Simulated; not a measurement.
# Ag(111) / 2 × (2 Pt(111), 2 Ag(111)) / Ag(111): do interface resistances add?

Aim: resistance against the number of bilayers, first Ag(111) / 2 × (2 Pt(111), 2 Ag(111)) / Ag(111).

Main program and level: unnamed code; plane-wave DFT, PBE, PAW files; ballistic transport by layer matching (Landauer), zero bias; PAW set soft_1.

**1. The structure**

The cell holds 15 atoms: 11 Ag and 4 Pt. Its edges and angles: a = 2.889 Å, b = 2.889 Å, c = 34.294 Å, α = 90.0°, β = 90.0°, γ = 120.0°. It derives from Ag and Pt. Regions: lead, 9 atoms (9 Ag); films, 6 atoms (4 Pt and 2 Ag). The structure is stacked along c, and the current runs across the ab planes.

**2. With 2 films**

The film is laid into the lead at the lead's in-plane lattice, and the cell closes on the lead's own image. The mesh across the current, 28×28, is finer than the density's, because channels open and close sharply across the zone. Energies from -1 to 1 eV in steps of 0.036 eV cover the slope of the Fermi function at 300 K, so the program can form a conductance.

The input, input.yaml:

```yaml
crystal:
  lattice:
    - [2.8893797293, 0.0, 0.0]
    - [-1.4446898646, 2.5022762467, 0.0]
    - [0.0, 0.0, 34.2937441036]
  atoms:
    - { symbol: Ag, position: [0.0, 0.0, 0.0343964873] }
    - { symbol: Ag, position: [0.3333333333, 0.6666666667, 0.103189462] }
    - { symbol: Ag, position: [0.6666666667, 0.3333333333, 0.1719824367] }
    - { symbol: Ag, position: [0.0, 0.0, 0.2407754114] }
    - { symbol: Pt, position: [0.3333333333, 0.6666666667, 0.3055815585] }
    - { symbol: Pt, position: [0.6666666667, 0.3333333333, 0.3664008782] }
    - { symbol: Ag, position: [0.0, 0.0, 0.4312070253] }
    - { symbol: Ag, position: [0.3333333333, 0.6666666667, 0.5] }
    - { symbol: Pt, position: [0.6666666667, 0.3333333333, 0.5648061472] }
    - { symbol: Pt, position: [0.0, 0.0, 0.6256254668] }
    - { symbol: Ag, position: [0.3333333333, 0.6666666667, 0.6904316139] }
    - { symbol: Ag, position: [0.6666666667, 0.3333333333, 0.7592245886] }
    - { symbol: Ag, position: [0.0, 0.0, 0.8280175633] }
    - { symbol: Ag, position: [0.3333333333, 0.6666666667, 0.896810538] }
    - { symbol: Ag, position: [0.6666666667, 0.3333333333, 0.9656035127] }
kpoints:
  mp_grid: { grid: [15, 15, 1] }
hamiltonian:
  xc: pbe
  pseudopotentials: { kind: paw, paw: { folder: soft_1 } }
scf:
  occupations: { method: fermi_dirac, width: 0.1 }
output:
  transmission: { leads: [[0, 1]], kmesh: [28, 28], e_range: [-1.0, 1.0], de: 0.036 }
  write_potential: true
  write_density: true
  volumetric_format: npy
  elf: true
```

Run with:

```sh
$ dft run input.yaml --threads 4 --pin off --max-ram 8192MiB --backend cpu --events-out ev --progress --plain --runs-dir out
```

Numbers of over 12 decimals in the logs are rounded to 6 here.

Log:

```text
Engine: dft, x86_64-unknown-linux-gnu
Pseudopotentials: kind: paw
Pseudopotential: Ag, paw, valence charge 19, recommended cutoff 420 eV (normal), soft_1/Ag.paw
Pseudopotential: Pt, paw, valence charge 18, recommended cutoff 420 eV (normal), soft_1/Pt.paw
Functional definition: PBE
  parameter kappa = 0.804
  parameter beta = 0.066725
  exchange = pbe_x(kappa = kappa, mu = beta*pi^2/3)
  correlation = pbe_c(beta = beta)
Crystal: 15 atoms, lattice volume = 247.945 Å³
Basis set: ecut = 420 eV, 4855 PW (Γ)
Bands: 169, of which v1, the nominal top of the filled ones, is band 141 counted from 1 (140 counted from 0)
Symmetry: 12 space group operations
Space group: P-3m1 (ITA 164), of the structure as read, at distance tolerance 6.3e-5 Å
k-points: 27 of 225
Non-local potential: Ag, projectors of the file, l = 0: 3, l = 1: 2, l = 2: 2, l = 3: 1
Non-local potential: Pt, projectors of the file, l = 0: 3, l = 1: 2, l = 2: 2, l = 3: 1
PAW form: soft (Blöchl's): semilocal exchange-correlation on the pseudo side does not see the compensation charge
PAW one-centre angular grid: Ag, 590 points (default); XC on 64 Gauss nodes
PAW one-centre angular grid: Pt, 590 points (default); XC on 64 Gauss nodes
Initial density: superposition of atomic densities (chi_scale 0.1, normalization cell, long waves of neutral atoms (reshape's long-wave potential 23.62 eV rms, cloud 2.81 Å wide))
Initial wavefunctions: pseudopotential atomic-orbital guess
Functional: x = pbe(κ = 0.804, μ = 0.219515), c = pbe(β = 0.066725)
SCF iter   1: F=—  HF=-133609.703514 eV  |F-HF|=—  |Δ(HF+E_count)|=         —  Δρ=1.37e-1  dr2=5.14e2  ethr=3.10e-3  ⟨swp⟩=4.6  Hψ=13776  notcnv=0  defer=183
preconditioner: auto → Kerker (q_TF=auto, 2.786 Å⁻¹)  [metal: Δε(μ)=0.025 eV  Ē_g=10.499 eV  σ=0.100 eV  W_gap=0.06  n_scr=108 (ndim 8)  ℏωp=29.9 eV  f_vac=0.000  D(μ)=7.63/eV (n_scr^D=24)]
SCF iter   2: F=—  HF=-133599.798275 eV  |F-HF|=—  |Δ(HF+E_count)|=    9.91e0  Δρ=7.22e-2  dr2=1.73e2  ethr=3.10e-3  ⟨swp⟩=2.5  Hψ=7963  notcnv=0  defer=377
SCF iter   3: F=—  HF=-133595.535189 eV  |F-HF|=—  |Δ(HF+E_count)|=    4.26e0  Δρ=1.55e-2  dr2=5.30e0  ethr=3.10e-3  ⟨swp⟩=2.3  Hψ=6885  notcnv=0  defer=399
SCF iter   4: F=—  HF=-133595.294395 eV  |F-HF|=—  |Δ(HF+E_count)|=   2.41e-1  Δρ=8.51e-3  dr2=1.89e0  ethr=1.89e-3  ⟨swp⟩=2.0  Hψ=5510  notcnv=0  defer=418
SCF iter   5: F=—  HF=-133595.177842 eV  |F-HF|=—  |Δ(HF+E_count)|=   1.17e-1  Δρ=3.30e-3  dr2=8.10e-1  ethr=6.74e-4  ⟨swp⟩=2.0  Hψ=4386  notcnv=0  defer=424
SCF iter   6: F=—  HF=-133595.159623 eV  |F-HF|=—  |Δ(HF+E_count)|=   1.82e-2  Δρ=2.68e-3  dr2=5.51e-1  ethr=2.88e-4  ⟨swp⟩=1.2  Hψ=5153  notcnv=0  defer=414
SCF iter   7: F=—  HF=-133595.154806 eV  |F-HF|=—  |Δ(HF+E_count)|=   4.82e-3  Δρ=1.31e-3  dr2=1.51e-1  ethr=1.96e-4  ⟨swp⟩=1.0  Hψ=4275  notcnv=0  defer=413
SCF iter   8: F=—  HF=-133595.153575 eV  |F-HF|=—  |Δ(HF+E_count)|=   1.23e-3  Δρ=2.24e-4  dr2=3.97e-3  ethr=5.36e-5  ⟨swp⟩=1.0  Hψ=4145  notcnv=0  defer=413
SCF iter   9: F=—  HF=-133595.153555 eV  |F-HF|=—  |Δ(HF+E_count)|=   2.01e-5  Δρ=7.40e-5  dr2=7.68e-5  ethr=1.41e-6  ⟨swp⟩=1.0  Hψ=4145  notcnv=0  defer=413
SCF iter  10: F=—  HF=-133595.153749 eV  |F-HF|=—  |Δ(HF+E_count)|=   1.93e-4  Δρ=2.39e-5  dr2=9.29e-6  ethr=2.73e-8  ⟨swp⟩=2.0  Hψ=4731  notcnv=0  defer=413
SCF iter  11: F=—  HF=-133595.153748 eV  |F-HF|=—  |Δ(HF+E_count)|=   1.47e-7  Δρ=8.27e-6  dr2=9.73e-7  ethr=3.31e-9  ⟨swp⟩=1.0  Hψ=4158  notcnv=0  defer=413
SCF iter  12: F=—  HF=-133595.153748 eV  |F-HF|=—  |Δ(HF+E_count)|=   5.00e-8  Δρ=2.55e-6  dr2=2.21e-7  ethr=3.46e-10  ⟨swp⟩=1.1  Hψ=4148  notcnv=0  defer=413
SCF iter  13: F=-133595.153748 eV  HF=-133595.153748 eV  |F-HF|=5.56e-8  |Δ(HF+E_count)|=   1.09e-8  Δρ=1.06e-6  dr2=5.72e-8  ethr=3.56e-11  ⟨swp⟩=9.8  Hψ=16450  notcnv=0
SCF 1 converged in 13 iterations: F = -133595.153748 eV  dr2 = 5.72e-8
  greatest PAW one-centre occupation: 1.001 electrons in one spin orbital (limit 2), on the Ag atom at site 10 (counted from 0), in its partial waves of l = 0
transmission: 392 of 3920 steps passed
transmission: 784 of 3920 steps passed
[...]
transmission: 3920 of 3920 steps passed
SCF converged after 13 iterations
Free energy (F): -133595.153748 eV
Harris-Foulkes:  -133595.153748 eV  (|F-HF|=5.56e-8)
Internal energy: -133594.865973 eV  (E = F + TS)
E sigma→0 (E₀):  -133595.009861 eV
Entropy (-TS):   -0.287775 eV (-19.185 meV/atom)
Fermi energy:    18.644051 eV
--- Per-component energies (eV) ---
  E_band       = -3133.286722
  E_kinetic    = 7536.919197
  E_local      = -29117.803150  (includes V_loc(G=0)·N_el)
  E_nonlocal   = 1164.169145
  E_hartree    = 13677.503158
  E_xc         = -2681.649702
  E_vxc        = -3303.886544  (∫ρ·V_xc dr)
  E_paw        = -81442.977062  (= ΣΔE_a)
  E_vpaw       = -6767.697777  (= ΣTr[D̂ρ^β])
  E_aug_tail   = 0.008527  (compensation charges beyond the density's cutoff)
  E_ewald      = -42731.036086
  E_smearing   = -0.287775  (= −TS)
  E_closure    = -0.000000  (closes the sum)
  Σ components = -133595.153748   (vs F -133595.153748, Δ=0.00e0)
--- Band table (eV; the first three rows and the last of 27) ---
  k-point 0: bands = [... 137 lower, 15.9445, 16.9665, 17.0804, 17.1705, 17.1705, 17.1749, 17.1749, 18.1848, ... 24 higher]
  k-point 1: bands = [... 137 lower, 16.2316, 16.9060, 17.0481, 17.1603, 17.1641, 17.1764, 17.5393, 17.7890, ... 24 higher]
  k-point 2: bands = [... 137 lower, 16.4371, 16.7670, 17.1639, 17.1860, 17.2009, 17.2753, 17.9123, 18.3251, ... 24 higher]
  k-point 26: bands = [... 137 lower, 21.7658, 21.8851, 21.9030, 21.9030, 21.9815, 22.0830, 22.0830, 22.4195, ... 24 higher]
--- Transmission ---
  basis      : 61 plane waves across, 49 finite elements along
  points     : 80, standing for a mesh of 28 x 28
  filling    : by the input's occupations and mesh, since the crystals that have channels conduct as metals do. If one of these is a semiconductor, that mesh has misplaced its level
  energies   : 56 from -1.000000 to 0.980000 eV about the Fermi level, 0.036000 eV apart; the leads are filled to 0.000000 eV, and channels, transmission and decay are at 0.008000 eV
  crystal 0  : Ag1, at the sites [0, 1], period 2.3592 Å, over 21.23 Å; its Hamiltonian steps by up to 11.7 meV
    offset         : up to 0.0000 Å between an atom of the period and one for which it stands
    filled         : 30.8 meV over the level at which it is neutral
    channels       : 7.844388e-1 a spin
    conductance    : 8.4349e14 S/m² at 300 K; may be off by some 0.0 % by where its bands' edges are placed, 3.6 % from the k-mesh, 0.0 % from the distance to neutral
    slowest decay  : 0.0430 /Å at (0.0714, 0.0000)
  junction   : crystal 0 to crystal 0, -0.70 to 31.24 Å
    transmission   : 4.460496e-1 a spin
    conductance    : 4.6147e14 S/m² at 300 K (4.7427e14 on every other point, 4.6207e14 on every other energy)
    error estimate : 0.1 % from the energy spacing and 0.0 % from band edges of the leads and from resonances (wavevectors taken as independent; lower de), 6.1 % from the k-mesh, 9.1 % from the steps of its leads' Hamiltonians or their offsets (lay more layers), 5.8 % from the distance to neutral
    resistance     : 9.8143e-4 Ω µm² beyond half of each lead's own
```

It took 2 min on 4 threads of Intel Xeon Platinum 8259CL at 2.50GHz (Skylake/Cascade Lake), shared host; peak memory 1.6 GiB; 7.3 min of CPU time.

Numbers from this step:

```yaml
free_energy: -133595.1537 eV
energy_at_zero_smearing: -133595.0099 eV
fermi_energy: 18.64 eV
cell_area: 7.230 Å²
step_of_the_lead_s_potential: 11.7 meV
ballistic_conductance_of_the_lead: 8.43e14 S/m²
estimated_errors_of_the_lead_s_conductance: 0, 3.6, 0 % (band edges, k-mesh, distance from neutral)
lead_conductance_per_cell: 0.7871 G₀
conductance_of_the_junction: 4.61e14 S/m²
junction_conductance_per_cell: 0.4306 G₀
estimated_errors_of_the_junction_s_conductance: 0.1, 0, 6.1, 9.1, 5.8 % (energy step, band edges, k-mesh, leads' steps, distance from neutral)
area_resistance_that_the_stack_adds_contact_term_taken_off_spin_by_spin: 0.9814 fΩ m²
```

Per spin. Table of transmission, zone mean by energy, zero at the Fermi level:

```csv
energy (eV),"transmission, zone mean"
-1.000,0.459
-0.964,0.464
-0.928,0.505
-0.892,0.475
-0.856,0.482
-0.784,0.493
-0.748,0.502
-0.712,0.504
-0.676,0.474
-0.640,0.474
-0.568,0.470
-0.532,0.432
-0.460,0.448
-0.424,0.436
-0.352,0.429
-0.316,0.415
-0.244,0.329
-0.208,0.310
-0.136,0.343
-0.100,0.359
-0.028,0.405
0.008,0.446
0.080,0.485
0.116,0.488
0.188,0.498
0.224,0.497
0.296,0.501
0.332,0.506
0.404,0.523
0.440,0.534
0.512,0.525
0.548,0.524
0.620,0.528
0.656,0.531
0.728,0.545
0.764,0.562
0.836,0.526
0.872,0.525
0.944,0.547
0.980,0.539
```

Per spin. Open channels, zone mean, lead against energy, zero at the Fermi level:

energy (eV), open channels, zone mean, lead and a bar from the least value:
```
   -1.000      0.690 
   -0.928      0.690 
   -0.856      0.690 
   -0.784      0.698 #
   -0.712      0.698 #
   -0.676      0.698 #
   -0.604      0.736 #######
   -0.532      0.767 ############
   -0.460      0.800 ##################
   -0.388      0.800 ##################
   -0.316      0.792 ################
   -0.244      0.792 ################
   -0.172      0.792 ################
   -0.100      0.792 ################
   -0.028      0.784 ###############
    0.008      0.784 ###############
    0.080      0.800 ##################
    0.152      0.861 ############################
    0.224      0.846 #########################
    0.296      0.846 #########################
    0.368      0.846 #########################
    0.440      0.838 ########################
    0.512      0.838 ########################
    0.584      0.838 ########################
    0.656      0.838 ########################
    0.692      0.838 ########################
    0.764      0.823 #####################
    0.836      0.830 #######################
    0.908      0.876 ##############################
    0.980      0.869 #############################
```

Transmission over k1 and k2. At 0.0080 eV from the Fermi level.

Values, 12 rows by 16 columns, each cell a mean:
```
0.352 0.690 0.512 0.282 0.243 0.247 0.339 0.728 0.678 0.079 0.000 0.000 0.000 0.000 0.000 0.000
0.010 0.731 0.921 0.797 0.744 0.645 0.633 0.920 0.905 0.577 0.054 0.000 0.000 0.000 0.000 0.000
0.003 0.393 0.760 0.944 0.932 0.802 0.780 0.963 0.947 0.768 0.471 0.059 0.002 0.000 0.000 0.000
0.002 0.374 0.638 0.731 0.974 0.879 0.862 0.845 0.868 0.891 0.651 0.544 0.177 0.009 0.000 0.000
0.010 0.552 0.680 0.743 0.930 0.746 0.131 0.080 0.195 0.766 0.854 0.749 0.644 0.445 0.092 0.001
0.575 0.788 0.936 0.940 0.974 0.683 0.087 0.000 0.002 0.102 0.543 0.944 0.942 0.930 0.782 0.515
0.008 0.328 0.680 0.850 0.906 0.930 0.670 0.140 0.006 0.012 0.275 0.963 0.940 0.903 0.814 0.601
0.000 0.000 0.028 0.199 0.668 0.655 0.824 0.824 0.337 0.389 0.460 0.938 0.797 0.643 0.597 0.192
0.003 0.000 0.000 0.001 0.119 0.527 0.745 0.953 0.949 0.966 0.920 0.975 0.940 0.755 0.664 0.129
0.001 0.000 0.000 0.000 0.001 0.050 0.367 0.940 0.942 0.855 0.654 0.727 0.916 0.943 0.671 0.253
0.001 0.000 0.000 0.000 0.000 0.000 0.047 0.606 0.862 0.770 0.594 0.535 0.568 0.807 0.876 0.500
0.230 0.002 0.000 0.001 0.003 0.001 0.001 0.085 0.721 0.197 0.068 0.044 0.053 0.103 0.186 0.519
```
Columns: k1 (b1) from -0.5 to 0.464; rows upwards: k2 (b2) from -0.5 to 0.464.

Open channels over k1 and k2. At 0.0080 eV from the Fermi level.

Ten even steps from '0' (0.00) to '9' (1.00), each cell a mean:
```
9999999999999999900000000007
9999999999999999940000000000
9999999999999999996000000000
9999999999999999999800000000
9999999999999999999992000000
9999999999999999999999500000
9999999999999999999999970000
9999999999999999999999999100
9999999999996669999999999933
9999999999990004999999999999
9999999999990000299999999999
9999999999999200099999999999
9559999999999944499999999999
9003999999999999999999999999
9000199999999999999999999999
9000007999999999999999999999
9000000599999999999999999999
9000000029999999999999999999
9000000000899999999999999999
9000000000069999999999999999
9500000000009999999999999999
9977777777779999999999999999
```
Columns: k1 (b1) from -0.5 to 0.464; rows upwards: k2 (b2) from -0.5 to 0.464.

Valence density in the ca plane at fractional y = 0.000, with atoms of Ag and Pt within 0.2 Å of it. It is the smooth field of the valence electrons, not physical close to the nuclei.

Ten steps, logarithmic in the rise over the least value, from '0' (0 e/Å³) to '9' (21 e/Å³), each cell a mean:
```
97410000000000002589852111100011112689741000
65210111000011101356531112111122111366521011
32101232100133210123211133321233211123210123
10001343211244210001101234322244321011000134
11001233111233210011111234322234311111100123
53101122100122100245421122211122211245310012
86310010000011001478741111100111112578631001
98410000000000002589862101000001012699851000
```
Columns run along c (16.0 Å, from fractional 0.04 to 0.51 of the cell), rows up along a (2.9 Å). Atoms in or near the plane, at fractional coordinates: Ag at (0.24, 0.00), Ag at (0.43, 0.00).

Electrostatic potential energy in the ca plane at fractional y = 0.000, with atoms of Ag and Pt within 0.2 Å of it. With pseudopotentials it is smooth inside the atoms' cores, unlike the true potential.

Values in eV, 5 rows by 16 columns, each cell a mean:
```
-4 18 19 21 19 19 -1 -3 18 19 21 19 11 -5  7 20
10 18  9 19 10 16 13 10 16  8 16  7 18  7 17 12
19 16  1 17  3 13 19 19 13 -2 12 -3 18 18 20  6
 3 18 14 20 14 18  7  3 17 13 18 13 16 -2 14 15
-1 18 20 21 20 20 -1 -1 18 21 21 20  9  1  5 20
```
Columns run along c (16.0 Å, from fractional 0.04 to 0.51 of the cell; values clipped at the 3rd and 97th percentile), rows up along a (2.9 Å). Atoms in or near the plane, at fractional coordinates: Ag at (0.24, 0.00), Ag at (0.43, 0.00).

ELF in the ca plane at fractional y = 0.000, with atoms of Ag and Pt within 0.2 Å of it. It is the smooth field of the valence electrons, not physical close to the nuclei.

Values, 5 rows by 16 columns, each cell a mean:
```
0.49 0.19 0.17 0.16 0.17 0.18 0.41 0.48 0.22 0.22 0.17 0.24 0.25 0.56 0.28 0.18
0.24 0.18 0.26 0.17 0.25 0.20 0.22 0.24 0.25 0.31 0.26 0.32 0.22 0.27 0.19 0.23
0.17 0.20 0.32 0.18 0.30 0.22 0.17 0.17 0.30 0.38 0.29 0.40 0.23 0.16 0.17 0.29
0.32 0.17 0.21 0.17 0.21 0.18 0.28 0.31 0.23 0.27 0.23 0.28 0.22 0.36 0.21 0.20
0.56 0.20 0.18 0.16 0.17 0.19 0.47 0.56 0.22 0.21 0.15 0.23 0.26 0.65 0.31 0.18
```
Columns run along c (16.0 Å, from fractional 0.04 to 0.51 of the cell), rows up along a (2.9 Å). Atoms in or near the plane, at fractional coordinates: Ag at (0.24, 0.00), Ag at (0.43, 0.00).

The lead's potential steps by 12 meV from period to period, small in itself. The program estimates the junction's conductance to 6.1 % from the k-mesh, 5.8 % from the leads' distance from neutral and 9.1 % from their steps.

By hand: 1/G − 1/G_lead = 1/0.4615 − 1/0.8435 = 0.981 fΩ m² with G in 10¹⁵ S/m².

**3. With 3 films, bilayers 3**

The stack now holds 3 films; the k-mesh follows the cell, and the energies span -0.27 to 0.27 eV.

System of this step: Ag(111) / 3 × (2 Pt(111), 2 Ag(111)) / Ag(111). The cell holds 18 atoms: 12 Ag and 6 Pt. Cell: a = 2.889 Å, b = 2.889 Å, c = 40.824 Å, α = 90.0°, β = 90.0°, γ = 120.0°. It derives from Ag and Pt. Regions: lead, 8 atoms (8 Ag); films, 10 atoms (6 Pt and 4 Ag). The structure is stacked along c, and the current runs across the ab planes.

The input, input.yaml:

```yaml
crystal:
  lattice:
    - [2.8893797293, 0.0, 0.0]
    - [-1.4446898646, 2.5022762467, 0.0]
    - [0.0, 0.0, 40.8243571406]
  atoms:
    - { symbol: Ag, position: [0.0, 0.0, 0.0288941313] }
    - { symbol: Ag, position: [0.3333333333, 0.6666666667, 0.0866823939] }
    - { symbol: Ag, position: [0.6666666667, 0.3333333333, 0.1444706564] }
    - { symbol: Ag, position: [0.0, 0.0, 0.202258919] }
    - { symbol: Pt, position: [0.3333333333, 0.6666666667, 0.2566981211] }
    - { symbol: Pt, position: [0.6666666667, 0.3333333333, 0.3077882626] }
    - { symbol: Ag, position: [0.0, 0.0, 0.3622274646] }
    - { symbol: Ag, position: [0.3333333333, 0.6666666667, 0.4200157272] }
    - { symbol: Pt, position: [0.6666666667, 0.3333333333, 0.4744549292] }
    - { symbol: Pt, position: [0.0, 0.0, 0.5255450708] }
    - { symbol: Ag, position: [0.3333333333, 0.6666666667, 0.5799842728] }
    - { symbol: Ag, position: [0.6666666667, 0.3333333333, 0.6377725354] }
    - { symbol: Pt, position: [0.0, 0.0, 0.6922117374] }
    - { symbol: Pt, position: [0.3333333333, 0.6666666667, 0.7433018789] }
    - { symbol: Ag, position: [0.6666666667, 0.3333333333, 0.797741081] }
    - { symbol: Ag, position: [0.0, 0.0, 0.8555293436] }
    - { symbol: Ag, position: [0.3333333333, 0.6666666667, 0.9133176061] }
    - { symbol: Ag, position: [0.6666666667, 0.3333333333, 0.9711058687] }
kpoints:
  mp_grid: { grid: [15, 15, 1] }
hamiltonian:
  xc: pbe
  pseudopotentials: { kind: paw, paw: { folder: soft_1 } }
scf:
  occupations: { method: fermi_dirac, width: 0.1 }
output:
  transmission:
    leads: [[0, 1]]
    kmesh: [28, 28]
    e_range: [-0.27, 0.27]
    de: 0.036
  write_potential: true
  write_density: true
  volumetric_format: npy
```

Log:

```text
[...]
Crystal: 18 atoms, lattice volume = 295.161 Å³
Basis set: ecut = 420 eV, 5753 PW (Γ)
Bands: 202, of which v1, the nominal top of the filled ones, is band 168 counted from 1 (167 counted from 0)
Symmetry: 12 space group operations
[...]
k-points: 27 of 225
[...]
--- Transmission ---
  basis      : 61 plane waves across, 59 finite elements along
  points     : 80, standing for a mesh of 28 x 28
[...]
filled         : 33.2 meV over the level at which it is neutral
    channels       : 7.844388e-1 a spin
[...]
slowest decay  : 0.0459 /Å at (0.0714, 0.0000)
  junction   : crystal 0 to crystal 0, 0.70 to 39.16 Å
    transmission   : 4.498723e-1 a spin
[...]
resistance     : 1.0796e-3 Ω µm² beyond half of each lead's own
[key lines of the parts left out:]
SCF converged after 14 iterations
Free energy (F): -166234.997073 eV
Fermi energy:    18.982830 eV
```

Elapsed: 92 s, on 4 threads; peak memory 2 GiB; 5.5 min of CPU time.

This step gave:

- free energy: -166234.9971 eV
- energy at zero smearing: -166234.8012 eV
- Fermi energy: 18.98 eV
- step of the lead's potential: 4 meV
- ballistic conductance of the lead: 8.44e14 S/m²
- lead conductance per cell: 0.7873 G₀
- conductance of the junction: 4.42e14 S/m²
- junction conductance per cell: 0.4120 G₀
- estimated errors of the junction's conductance: 0.1, 0, 7.9, 4, 7.5 % (energy step, band edges, k-mesh, leads' steps, distance from neutral)
- area resistance that the stack adds (contact term taken off, spin by spin): 1.080 fΩ m²

Per spin. Transmission, zone mean against energy, zero at the Fermi level:

```csv
energy (eV),"transmission, zone mean"
-0.270,0.329
-0.234,0.305
-0.198,0.295
-0.162,0.297
-0.126,0.306
-0.090,0.328
-0.054,0.358
-0.018,0.390
0.018,0.450
0.054,0.454
0.090,0.450
0.126,0.467
0.162,0.481
0.198,0.486
0.234,0.490
0.270,0.487
```

The conductance of the junction is 4.4e14 S/m², 4.3 % under the 4.6e14 S/m² of the last finished run, within the error estimates, leads' steps apart, of 6.1 and 7.9 %.

(Part 1 of 2 ends here.)

[Logs are printed without paths, hosts, clocks, repeated set-up lines and the standing remarks that a program may print on its own settings, such as how far it seeks lower states.]

[Hosts, paths, dates, database ids (printed as entryN), source tags and the programs' standing remarks are cut or masked in the printed files.]
